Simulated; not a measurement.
Consider Mo16I (I/Mo(110)).

The structure is that after relaxation.

The cell holds 17 atoms: 16 Mo and 1 I. Its edges and angles: a = 5.456 Å, b = 5.456 Å, c = 27.301 Å, α = 90.0°, β = 90.0°, γ = 70.5°. Vacuum lies along c.

```xyz
17
Lattice="4.4548 -3.1500 0.0000 4.4548 3.1500 0.0000 0.0000 0.0000 27.3010" Properties=species:S:1:pos:R:3
Mo    0.0000    0.0000    9.0000
Mo    2.2274    0.0000   11.2274
Mo    0.0152    0.0000   13.4366
Mo    2.1450    0.0000   15.6822
Mo    2.2274    1.5750    9.0000
Mo    4.4548    1.5750   11.2274
Mo    2.2273    1.5724   13.4931
Mo    4.4725    1.5655   15.6419
Mo    2.2274   -1.5750    9.0000
Mo    4.4548   -1.5750   11.2274
Mo    2.2273   -1.5724   13.4931
Mo    4.4725   -1.5655   15.6419
Mo    4.4548    0.0000    9.0000
Mo    6.6822    0.0000   11.2274
Mo    4.4491    0.0000   13.4685
Mo    6.7264    0.0000   15.6023
I     3.8512    0.0000   17.9674
```

Method: plane-wave DFT, PBE, built-in PAW. Run with cutoff 420 eV, 6×6×1 k-mesh, Fermi-Dirac occupations, smearing width 0.1 eV, metal Mo, face 110, adsorbate I, site hollow, 4 layers, coverage 0.25 ML, cell 2x2, PAW set soft 2. Values taken over the cell's volume include its vacuum.

Question: Predict the density of states against energy.

An odd count of 241 valence electrons without spin polarisation leaves states at the Fermi level. The most distinct maxima of the density of states lie at -3.28, -3.19, -2.92, -2.71 and -2.41 eV, the highest at -3.19 eV.

The density of states has structure finer than the step of the table below, so its rows give means over 0.25 eV, whole bins alone (the curve runs from -8 to 1.5 eV). Peaks (eV: height): -3.850: 27.3, -3.280: 29.9, -3.190: 33.8, -2.920: 28.9, -2.710: 33.7, -2.410: 29.4, -2.020: 26.9.

Density of states against energy, zero at the Fermi level; means over each step:

```tsv
energy (eV)	density of states (states/eV a cell)
-7.00	0
-6.75	0.295
-6.50	0.937
-6.25	0.973
-6.00	1.08
-5.75	1.68
-5.50	3.35
-5.25	5.48
-5.00	10.3
-4.75	18.1
-4.50	17.7
-4.25	22.1
-4.00	19.2
-3.75	23.9
-3.50	20.0
-3.25	23.5
-3.00	23.6
-2.75	24.4
-2.50	19.8
-2.25	22.0
-2.00	20.2
-1.75	22.5
-1.50	22.5
-1.25	18.8
-1.00	14.8
-0.75	13.5
-0.50	13.6
-0.25	12.4
0.00	13.7
0.25	16.7
0.50	19.9
0.75	20.9
1.00	24.2
1.25	23.3
```

Wall times in the study that this comes from, which may hold more runs than are used here, all on 4 threads of Arm Neoverse V1, shared host:

| run | level | formula | atoms | k-mesh | cutoff | wall time |
| --- | --- | --- | --- | --- | --- | --- |
| relaxation of atoms | PBE | Mo | 4 | 12×12×1 | 420 eV | 26 s |
| relaxation of atoms | PBE | Mo36I | 37 | 4×4×1 | 420 eV | 20 min |
| relaxation of atoms and DOS | PBE | Mo16I | 17 | 6×6×1 | 420 eV | 5.9 min |
| relaxation of atoms and DOS | PBE | Mo8I | 18 | 6×6×1 | 420 eV | 5.9 min |
| relaxation of atoms | PBE | Mo4I | 5 | 12×12×1 | 420 eV | 88 s |
| SCF | PBE | Mo16I | 17 | 6×6×1 | 1800 eV | 9.2 min |
| SCF | RPBE | Mo16I | 17 | 6×6×1 | 420 eV | 75 s |
| SCF | LDA | Mo16I | 17 | 6×6×1 | 420 eV | 74 s |
| SCF | PBE | Mo16I | 17 | 6×6×1 | 420 eV | 75 s |
| relaxation of atoms (altered settings) | PBE | Mo4I | 5 | 12×12×1 | 250 eV | 61 s |

[Logs are printed without paths, hosts, clocks, repeated set-up lines and the standing remarks that a program may print on its own settings, such as how far it seeks lower states.]

[Hosts, paths, dates, database ids (printed as entryN), source tags and the programs' standing remarks are cut or masked in the printed files.]

[Maps of the electrostatic potential energy from the program leave out the sawtooth potential of an applied field or a dipole correction, so their vacuum need not be flat; planar profiles and work functions include it.]
